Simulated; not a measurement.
# Simulated STM of Ru(0001)-(2x2)-Cl, hcp site, part 2 of 3

Aim: Tersoff-Hamann images and vacuum spectra of Ru(0001)-(2x2)-Cl, hcp site.

Plane-wave DFT, r2SCAN, built-in PAW (the session's first sound run).

So far, work function, upper face (eV): step 2 (relaxing the slab) 4.88.

## Step 3: Images and spectra

This step: plane-wave DFT, r2SCAN, built-in PAW; Tersoff-Hamann images.

In the Tersoff-Hamann model the current follows the density of the states between the Fermi level and the bias, at the tip's place. That density is a faint tail, so the mesh is dense, empty bands are added and converged tightly, and narrow windows give the spectrum.

input.yaml reads:

```yaml
crystal:
  lattice:
    - [5.4, 0.0, 0.0]
    - [2.7, 4.6765371804, 0.0]
    - [0.0, 0.0, 25.4067863024]
  atoms:
    - { symbol: Ru, position: [0.3333333333, 0.3333333333, 0.3345562835] }
    - { symbol: Ru, position: [0.3333333333, 0.8333333333, 0.3345562835] }
    - { symbol: Ru, position: [0.8333333333, 0.3333333333, 0.3345562835] }
    - { symbol: Ru, position: [0.8333333333, 0.8333333333, 0.3345562835] }
    - { symbol: Ru, position: [0.0, 0.0, 0.4187227725] }
    - { symbol: Ru, position: [0.0, 0.5, 0.4187227725] }
    - { symbol: Ru, position: [0.5, 0.0, 0.4187227725] }
    - { symbol: Ru, position: [0.5, 0.5, 0.4187227725] }
    - { symbol: Ru, position: [0.3333333333, 0.3333333333, 0.5019476925] }
    - { symbol: Ru, position: [0.3352589729, 0.8323705135, 0.5030027878] }
    - { symbol: Ru, position: [0.8323705135, 0.3352589729, 0.5030027878] }
    - { symbol: Ru, position: [0.8323705135, 0.8323705135, 0.5030027878] }
    - { symbol: Ru, position: [0.0, 0.0, 0.5821493034] }
    - { symbol: Ru, position: [0.0044989008, 0.4977505496, 0.5839104436] }
    - { symbol: Ru, position: [0.4977505496, 0.0044989008, 0.5839104436] }
    - { symbol: Ru, position: [0.4977505496, 0.4977505496, 0.5839104436] }
    - { symbol: Cl, position: [0.3333333333, 0.3333333333, 0.6609676651] }
kpoints:
  mp_grid: { grid: [12, 12, 1] }
hamiltonian:
  xc: r2scan
scf:
  occupations: { method: fermi_dirac, width: 0.05 }
  convergence: { dr2_threshold: 1.0e-09 }
  n_extra_bands: 33
efield:
  axis: 3
  dipole_correction: true
  ramp_position: 0.97
  ramp_width: 0.06
output:
  band_densities:
    - { e_range: [-0.2, 0] }
    - { e_range: [-0.7, 0] }
    - { e_range: [-1.5, 0] }
    - { e_range: [0, 0.2] }
    - { e_range: [0, 0.7] }
    - { e_range: [0, 1.5] }
    - { e_range: [-2.0, -1.8] }
    - { e_range: [-1.8, -1.6] }
    - { e_range: [-1.6, -1.4] }
    - { e_range: [-1.4, -1.2] }
    - { e_range: [-1.2, -1.0] }
    - { e_range: [-1.0, -0.8] }
    - { e_range: [-0.8, -0.6] }
    - { e_range: [-0.6, -0.4] }
    - { e_range: [-0.4, -0.2] }
    - { e_range: [0.2, 0.4] }
    - { e_range: [0.4, 0.6] }
    - { e_range: [0.6, 0.8] }
    - { e_range: [0.8, 1.0] }
    - { e_range: [1.0, 1.2] }
    - { e_range: [1.2, 1.4] }
    - { e_range: [1.4, 1.6] }
    - { e_range: [1.6, 1.8] }
    - { e_range: [1.8, 2.0] }
  band_residual_tolerance: 0.0001
  dos: { projected: true, e_range: [-5, 4] }
  write_potential: true
  write_density: true
  volumetric_format: npy
```

On the command line:

```bash
$ dft run input.yaml --threads 4 --pin off --max-ram 12288MiB --backend cpu --events-out ev --progress --plain --runs-dir out
```

Numbers of over 12 decimals in the logs are rounded to 6 here.

What it wrote:

```text
[...]
Crystal: 17 atoms, lattice volume = 641.605 Å³
Basis set: ecut = 500 eV, 16197 PW (Γ), exchange–correlation on 160×160×768 points (64 copies of the dense FFT grid, shifted against one another)
Bands: 165, of which v1, the nominal top of the filled ones, is band 132 counted from 1 (131 counted from 0)
Symmetry: 6 space group operations
[...]
k-points: 19 of 144 (time reversal used)
[...]
SCF iter   1: F=—  HF=-95328.230881 eV  |F-HF|=—  |Δ(HF+E_count)|=         —  Δρ=1.30e-2  dr2=4.00e0  dr2_τ=2.09e-1  ethr=1.77e-3  p=0.093 e·Å  D=2.63e-2 V/Å  ΔV_dip=-0.67 eV  dr2_dipole=2.47e-2  V_vac-E_F(+/−)=4.17/4.84 eV  ⟨swp⟩=7.5  Hψ=12362  notcnv=0  defer=123
[...]
SCF iter  18: F=-95328.315166 eV  HF=-95328.315166 eV  |F-HF|=1.75e-10  |Δ(HF+E_count)|=  2.91e-11  Δρ=3.45e-8  dr2=3.83e-11  dr2_τ=7.23e-13  ethr=1.00e-12  p=0.019 e·Å  D=5.34e-3 V/Å  ΔV_dip=-0.14 eV  dr2_dipole=4.00e-12  V_vac-E_F(+/−)=4.87/5.00 eV  ⟨swp⟩=2.1  Hψ=3742  notcnv=0
SCF 1 converged in 18 iterations: F = -95328.315166 eV  dr2 = 3.83e-11
[...]
NSCF: frozen V_eff on 19 k-points
[...]
SCF converged after 18 iterations
an eigenvalue changed by more than its tolerance at an iteration that met the thresholds in force, so the SCF went on 2 times, its first undamped step at iteration 13: the last check found none over its tolerance
Free energy (F): -95328.315166 eV
[...]
Internal energy: -95328.147720 eV  (E = F + TS)
E sigma→0 (E₀):  -95328.231443 eV
Entropy (-TS):   -0.167446 eV (-9.850 meV/atom)
Fermi energy:    5.066363 eV
Dipole field:    D = 0.005338 V/Å  (p = 0.018925 e·Å, saw-weighted, corrected)
Work function:   Φ+ = 4.8657 eV   Φ− = 5.0013 eV
[...]
--- Band table (eV; the first three rows and the last of 19) ---
  k-point 0: bands = [... 128 lower, 5.1831, 5.8047, 6.0246, 6.0246, 6.1717, 6.2613, 6.2613, 6.3431, ... 29 higher]
  k-point 1: bands = [... 128 lower, 5.1868, 5.4650, 5.9634, 6.0237, 6.1514, 6.2489, 6.2687, 6.2816, ... 29 higher]
  k-point 2: bands = [... 128 lower, 5.1008, 5.3172, 5.5592, 5.6030, 5.8625, 6.0187, 6.0667, 6.1103, ... 29 higher]
  k-point 18: bands = [... 128 lower, 4.5662, 4.5838, 4.6167, 5.0741, 5.1238, 5.1699, 5.1832, 5.2438, ... 29 higher]
--- Band densities, each state counted as filled ---
  window                                       electrons  max residual (eV)  cut levels
  e_range: [-0.2, 0]                            3.375000             3.4e-6           0
  e_range: [-0.7, 0]                           12.361111             3.4e-6           0
  e_range: [-1.5, 0]                           25.291667             3.4e-6           0
  e_range: [0, 0.2]                             3.750000             8.4e-6           0
  e_range: [0, 0.7]                            10.791667             2.0e-5           0
  e_range: [0, 1.5]                            32.527778             2.2e-5           0
  e_range: [-2, -1.8]                           5.500000             1.9e-6           0
  e_range: [-1.8, -1.6]                         5.333333             2.0e-6           0
  e_range: [-1.6, -1.4]                         4.236111             2.0e-6           0
  e_range: [-1.4, -1.2]                         4.041667             2.1e-6           0
  e_range: [-1.2, -1]                           3.722222             2.2e-6           0
  e_range: [-1, -0.8]                           2.027778             2.0e-6           0
  e_range: [-0.8, -0.6]                         3.680556             2.1e-6           0
  e_range: [-0.6, -0.4]                         3.291667             2.1e-6           0
  e_range: [-0.4, -0.2]                         3.291667             2.2e-6           0
  e_range: [0.2, 0.4]                           3.250000             9.2e-6           0
  e_range: [0.4, 0.6]                           2.833333             2.0e-5           0
  e_range: [0.6, 0.8]                           3.611111             1.7e-5           0
  e_range: [0.8, 1]                             5.875000             2.2e-5           0
  e_range: [1, 1.2]                             5.319444             1.3e-5           0
  e_range: [1.2, 1.4]                           5.388889             1.0e-5           0
  e_range: [1.4, 1.6]                           5.625000             9.9e-6           0
  e_range: [1.6, 1.8]                           4.513889             2.1e-5           0
  e_range: [1.8, 2]                             1.291667             4.1e-6           0
```

Wall time 7.8 min (4 threads of Arm Neoverse V1, shared host); peak memory 5.2 GiB; 31 min of CPU time.

The column dr2 measures how far the density is from self-consistency, as an energy; F and HF (Harris–Foulkes) agree once it is small.

Numbers from this step:

| Quantity | Value |
| --- | --- |
| energy at zero smearing | -95328.2314 eV |
| work function, upper face | 4.866 eV |
| work function, lower face | 5.001 eV |
| dipole along the normal | 0.01893 e·Å |
| decay constant at -0.2 V | 1.310 Å⁻¹ |
| decay constant at -0.7 V | 1.356 Å⁻¹ |
| decay constant at -1.5 V | 1.392 Å⁻¹ |
| decay constant at +0.2 V | 1.252 Å⁻¹ |
| decay constant at +0.7 V | 1.228 Å⁻¹ |
| decay constant at +1.5 V | 1.152 Å⁻¹ |
| step between the vacuum levels | -0.1356 eV |

Tip height over the top atom over a1 and a2. Constant current at the density 3.297e-08 e/Å^3, sample bias +0.2 V.

Values in Å, 12 rows by 16 columns, each cell a mean:
```
4.40 4.40 4.40 4.40 4.40 4.41 4.42 4.43 4.43 4.43 4.43 4.42 4.40 4.40 4.40 4.40
4.42 4.42 4.42 4.41 4.39 4.37 4.35 4.34 4.33 4.32 4.32 4.33 4.34 4.36 4.38 4.40
4.45 4.47 4.47 4.46 4.43 4.39 4.35 4.31 4.26 4.24 4.23 4.25 4.28 4.32 4.37 4.41
4.49 4.53 4.54 4.54 4.52 4.48 4.43 4.36 4.29 4.23 4.20 4.19 4.23 4.30 4.36 4.43
4.52 4.57 4.60 4.62 4.61 4.58 4.53 4.47 4.38 4.30 4.24 4.21 4.23 4.29 4.36 4.44
4.54 4.60 4.64 4.67 4.68 4.66 4.62 4.57 4.49 4.40 4.33 4.27 4.25 4.29 4.36 4.45
4.53 4.60 4.66 4.70 4.72 4.72 4.70 4.66 4.59 4.52 4.44 4.36 4.31 4.32 4.37 4.44
4.51 4.58 4.64 4.69 4.73 4.74 4.73 4.71 4.65 4.59 4.52 4.44 4.38 4.35 4.37 4.42
4.47 4.54 4.60 4.66 4.71 4.73 4.73 4.72 4.68 4.63 4.57 4.50 4.43 4.39 4.38 4.41
4.43 4.48 4.54 4.59 4.65 4.68 4.69 4.69 4.67 4.64 4.59 4.54 4.47 4.43 4.40 4.40
4.41 4.43 4.47 4.52 4.57 4.60 4.62 4.63 4.63 4.60 4.57 4.53 4.48 4.44 4.41 4.40
4.39 4.40 4.42 4.44 4.48 4.51 4.53 4.55 4.55 4.54 4.52 4.49 4.46 4.43 4.41 4.40
```
Columns: a1 from 0 to 0.95; rows upwards: a2 from 0 to 0.95.

Tip height over the top atom over a1 and a2. Constant current at the density 1.351e-07 e/Å^3, sample bias +0.7 V.

Ten even steps from '_' (4.17 Å) to '@' (4.77 Å):
```
--------------================----------
----------------------------------------
------------::::::::::::::::::::::::----
--======------::::..............::::----
============----::....________....::----
==++++++++++====--::..__________..::--==
++************++==--::..________..::--==
++**##########**++==--::..______..::--==
++**##%%%%%%%%##**++==--::..____..::--==
**####%%%%@@%%%%####**==--::......::--==
++##%%%%@@@@@@@@%%%%##++==--::....::--==
++**##%%@@@@@@@@@@%%##**++==--::::::--==
++**##%%@@@@@@@@@@@@%%##**++==--::::--==
==**##%%%%@@@@@@@@@@%%%%##**==----::----
==++**##%%@@@@@@@@@@@@%%##**++==--------
--==++**##%%%%@@@@@@%%%%##**++==--------
--====++**##%%%%%%%%%%%%##**++====------
----====++**######%%######**++====------
------====++******####******++====------
::--------====++++++**++++++====--------
```
Columns: a1 from 0 to 0.95; rows upwards: a2 from 0 to 0.95.

Tip height over the top atom over a1 and a2. Constant current at the density 2.367e-08 e/Å^3, sample bias -0.2 V.

Values in Å, 12 rows by 16 columns, each cell a mean:
```
4.20 4.21 4.23 4.26 4.31 4.36 4.41 4.44 4.46 4.46 4.44 4.40 4.35 4.30 4.26 4.22
4.28 4.28 4.28 4.28 4.29 4.30 4.31 4.33 4.34 4.34 4.34 4.33 4.31 4.29 4.28 4.28
4.37 4.39 4.39 4.38 4.36 4.34 4.31 4.29 4.27 4.26 4.25 4.26 4.27 4.29 4.32 4.35
4.48 4.51 4.53 4.53 4.51 4.47 4.42 4.36 4.29 4.24 4.22 4.21 4.25 4.30 4.36 4.42
4.54 4.59 4.62 4.64 4.63 4.60 4.55 4.49 4.40 4.32 4.26 4.23 4.25 4.30 4.38 4.46
4.57 4.64 4.68 4.71 4.72 4.70 4.66 4.61 4.52 4.43 4.34 4.27 4.26 4.30 4.38 4.47
4.56 4.64 4.71 4.75 4.77 4.77 4.75 4.71 4.63 4.55 4.45 4.36 4.29 4.30 4.36 4.45
4.51 4.61 4.68 4.74 4.78 4.79 4.78 4.76 4.69 4.62 4.53 4.43 4.33 4.30 4.32 4.40
4.44 4.54 4.62 4.70 4.75 4.78 4.79 4.77 4.72 4.66 4.58 4.49 4.37 4.30 4.29 4.33
4.33 4.42 4.52 4.60 4.68 4.72 4.74 4.74 4.71 4.67 4.60 4.52 4.40 4.31 4.26 4.26
4.24 4.31 4.39 4.48 4.57 4.63 4.66 4.68 4.67 4.63 4.58 4.51 4.41 4.32 4.24 4.21
4.18 4.22 4.28 4.35 4.44 4.50 4.55 4.58 4.58 4.57 4.53 4.47 4.39 4.31 4.24 4.19
```
Columns: a1 from 0 to 0.95; rows upwards: a2 from 0 to 0.95.

Tip height over the top atom over a1 and a2. Constant current at the density 4.158e-06 e/Å^3, sample bias -0.7 V.

Ten even steps from '_' (2.48 Å) to '@' (3.42 Å):
```
__________..::--============--::..______
____________..::::----------::::..______
____________......::::::::::::......____
........................................
::--------::::::....................::::
--==========----::::..............::::--
==++++****++++====--::............::--==
++****######****++==--::..........::--==
++**####%%%%####**++==--::........::--==
**####%%%%%%%%%%####**==--::......::--==
++##%%%%@@@@@@@@%%%%##++==--::....::--==
++**##%%@@@@@@@@@@%%##**++==::......::==
==**##%%@@@@@@@@@@@@%%##**==--::....::--
--++**##%%@@@@@@@@@@%%##**++--::......::
::==++##%%%%@@@@@@@@%%%%##++==::..____..
..--==**##%%%%@@@@@@%%%%##**==--..______
__..--==**####%%%%%%%%####**==--..______
____..--==++**####%%####**++==--..______
______..--==++****####****++==--..______
________..::--==++++**++++==--::..______
```
Columns: a1 from 0 to 0.95; rows upwards: a2 from 0 to 0.95.

Density over a1 and a2. Constant height 4.5 Å over the top atom, sample bias +0.2 V.

Ten even steps from '0' (1.64 × 1e-8 e/Å³) to '9' (6.22 × 1e-8 e/Å³):
```
22222222222222222222
22221111111111111112
22222111111111111112
22222211100000001112
23333221100000000112
33444332110000000112
34455443211000000112
34556554321100000112
45667766542110000112
45678887654211000112
45678998765421100112
35678999876532111112
34678999987643211112
34568999998654321112
23457899998754322112
23456788888765432212
22345567777655432222
22234456666654432222
22223344555544332222
12222233344433322222
```
Columns: a1 from 0 to 0.95; rows upwards: a2 from 0 to 0.95.

Local density of states 4 A over the top atom against energy, zero at the Fermi level; values in e/(Å³ eV):

| energy (eV) | mean over the cell | over Cl (atom 17) | over Ru (atom 13) |
| --- | --- | --- | --- |
| -1.90 | 2.5e-7 | 6.0e-7 | 9.7e-8 |
| -1.70 | 1.8e-7 | 3.6e-7 | 8.8e-8 |
| -1.50 | 2.8e-7 | 5.6e-7 | 1.7e-7 |
| -1.30 | 7.6e-7 | 2.6e-6 | 1.5e-7 |
| -1.10 | 5.5e-7 | 1.6e-6 | 1.7e-7 |
| -0.90 | 2.9e-7 | 1.0e-6 | 4.8e-8 |
| -0.70 | 5.6e-7 | 1.8e-6 | 8.3e-8 |
| -0.50 | 3.3e-7 | 9.7e-7 | 1.0e-7 |
| -0.30 | 1.6e-7 | 3.4e-7 | 9.4e-8 |
| -0.10 | 4.3e-7 | 1.1e-6 | 1.8e-7 |
| 0.10 | 5.7e-7 | 1.2e-6 | 4.3e-7 |
| 0.30 | 1.3e-6 | 3.1e-6 | 7.9e-7 |
| 0.50 | 3.4e-7 | 7.2e-7 | 2.6e-7 |
| 0.70 | 1.1e-6 | 1.8e-6 | 1.0e-6 |
| 0.90 | 2.5e-6 | 5.3e-6 | 1.6e-6 |
| 1.10 | 4.1e-6 | 9.2e-6 | 2.2e-6 |
| 1.30 | 2.7e-6 | 4.8e-6 | 2.0e-6 |
| 1.50 | 3.1e-6 | 4.8e-6 | 2.7e-6 |
| 1.70 | 7.3e-6 | 1.4e-5 | 4.3e-6 |
| 1.90 | 6.8e-6 | 1.4e-5 | 3.6e-6 |

States from -1.5 to 0 eV. Planar mean of the window's density against height over the top atom:

| height over the top atom (Å) | planar mean of the window's density (e/Å³) |
| --- | --- |
| 1.50 | 8.1e-4 |
| 1.75 | 3.9e-4 |
| 2.00 | 1.9e-4 |
| 2.25 | 9.2e-5 |
| 2.50 | 4.4e-5 |
| 2.75 | 2.2e-5 |
| 3.00 | 1.1e-5 |
| 3.25 | 5.2e-6 |
| 3.50 | 2.6e-6 |
| 3.75 | 1.3e-6 |
| 4.00 | 6.3e-7 |
| 4.25 | 3.2e-7 |
| 4.50 | 1.6e-7 |
| 4.75 | 8.0e-8 |
| 5.00 | 4.1e-8 |
| 5.25 | 2.1e-8 |
| 5.50 | 1.0e-8 |
| 5.75 | 5.4e-9 |
| 6.00 | 2.7e-9 |
| 6.25 | 1.4e-9 |
| 6.50 | 7.3e-10 |
| 6.75 | 3.8e-10 |
| 7.00 | 2.1e-10 |

Projected DOS per atom over height of the atomic layer and energy from the Fermi level. Layers: Ru4 Ru4 Ru4 Ru4 Cl from below.

Ten even steps from '0' (0.05 states/eV) to '9' (2.21 states/eV), each cell a mean:
```
00000
00000
10000
00010
11110
45550
58861
76771
43330
64350
63240
63240
63351
76460
96580
85681
66761
45651
44431
44431
67655
55442
```
Columns: height of the atomic layer (Å) from 8.5 to 16.8; rows upwards: energy from the Fermi level (eV) from -4.97 to 3.92.

Band density in the ca plane at fractional y = 0.333, with atoms of Ru and Cl within 0.2 Å of it.

Ten steps, logarithmic in the rise over the least value, from '0' (0.00 Å⁻³) to '9' (0.13 Å⁻³), each cell a mean:
```
78886323433356764233443210000000000000000000
79997312222477875322333210000000000000000000
79997312222478876322333210000000000000000000
78886323433457764333443210000000000000000000
56554335543335542355554210000000000000000000
34332246643223322466554211100000000000000000
45554335543334432355553122210000000000000000
78786323433356753233442234421000000000000000
89997312222467874222221333431000000000000000
79997312222467875222211333331000000000000000
78886323433357763233442234421000000000000000
55554335543335532355553123210000000000000000
33332246643223322466553211100000000000000000
55554235543334432355554210000000000000000000
```
Columns run along c (16.0 Å, from fractional 0.31 to 0.94 of the cell), rows up along a (5.4 Å). Atoms in or near the plane, at fractional coordinates: Ru at (0.33, 0.33), Ru at (0.33, 0.83), Ru at (0.50, 0.33), Ru at (0.50, 0.83), Cl at (0.66, 0.33).

Band density in the ca plane at fractional y = 0.333, with atoms of Ru and Cl within 0.2 Å of it.

Values in Å⁻³, 8 rows by 16 columns, each cell a mean:
```
0.23 0.17 0.01 0.02 0.08 0.14 0.02 0.02 0.01 0.00 0.00 0.00 0.00 0.00 0.00 0.00
0.29 0.23 0.01 0.01 0.10 0.18 0.02 0.02 0.01 0.00 0.00 0.00 0.00 0.00 0.00 0.00
0.08 0.06 0.03 0.03 0.04 0.05 0.03 0.05 0.01 0.00 0.00 0.00 0.00 0.00 0.00 0.00
0.04 0.03 0.05 0.04 0.02 0.02 0.05 0.07 0.01 0.01 0.00 0.00 0.00 0.00 0.00 0.00
0.24 0.18 0.01 0.02 0.07 0.12 0.02 0.03 0.01 0.02 0.01 0.00 0.00 0.00 0.00 0.00
0.31 0.24 0.01 0.01 0.08 0.15 0.01 0.02 0.01 0.02 0.01 0.00 0.00 0.00 0.00 0.00
0.09 0.06 0.03 0.03 0.04 0.04 0.03 0.05 0.01 0.01 0.00 0.00 0.00 0.00 0.00 0.00
0.04 0.03 0.05 0.04 0.02 0.02 0.05 0.06 0.01 0.00 0.00 0.00 0.00 0.00 0.00 0.00
```
Columns run along c (16.0 Å, from fractional 0.31 to 0.94 of the cell), rows up along a (5.4 Å). Atoms in or near the plane, at fractional coordinates: Ru at (0.33, 0.33), Ru at (0.33, 0.83), Ru at (0.50, 0.33), Ru at (0.50, 0.83), Cl at (0.66, 0.33).

Band density in the ca plane at fractional y = 0.333, with atoms of Ru and Cl within 0.2 Å of it.

Ten steps, logarithmic in the rise over the least value, from '0' (0.00 × 1e-1 Å⁻³) to '9' (8.43 × 1e-1 Å⁻³), each cell a mean:
```
78886434443457764334543210000000000000000000
89997422323478886333333210000000000000000000
89997422223578886333333210000000000000000000
78886434433467764334443210000000000000000000
56654345654345543456654210000000000000000000
44443346654333332467653211100000000000000000
55554345654345543456653222211000000000000000
78886434443457764345542244432000000000000000
89997422323478875334431343542100000000000000
89997422223478875333421443543100000000000000
78886434433467764335542344432100000000000000
56654345654345543456652222221000000000000000
44443346654333332467653211100000000000000000
55554345654344543456654210000000000000000000
```
Columns run along c (16.0 Å, from fractional 0.31 to 0.94 of the cell), rows up along a (5.4 Å). Atoms in or near the plane, at fractional coordinates: Ru at (0.33, 0.33), Ru at (0.33, 0.83), Ru at (0.50, 0.33), Ru at (0.50, 0.83), Cl at (0.66, 0.33).

By hand: a state at energy E under a flat barrier decays with κ = 0.512 √(barrier in eV) Å⁻¹. For the window at +0.2 V the mean barrier is 4.87 − (+0.10) = 4.77 eV, so κ = 1.12 Å⁻¹ for states at the zone centre; the fit gives 1.25 Å⁻¹. It is larger, as for states with momentum along the surface, which decay faster.

Over the biases and setpoints the corrugation runs from 0.53 to 1.1 Å.

(Part 2 of 3 ends here.)

[Logs are printed without paths, hosts, clocks, repeated set-up lines and the standing remarks that a program may print on its own settings, such as how far it seeks lower states.]

[Hosts, paths, dates, database ids (printed as entryN), source tags and the programs' standing remarks are cut or masked in the printed files.]
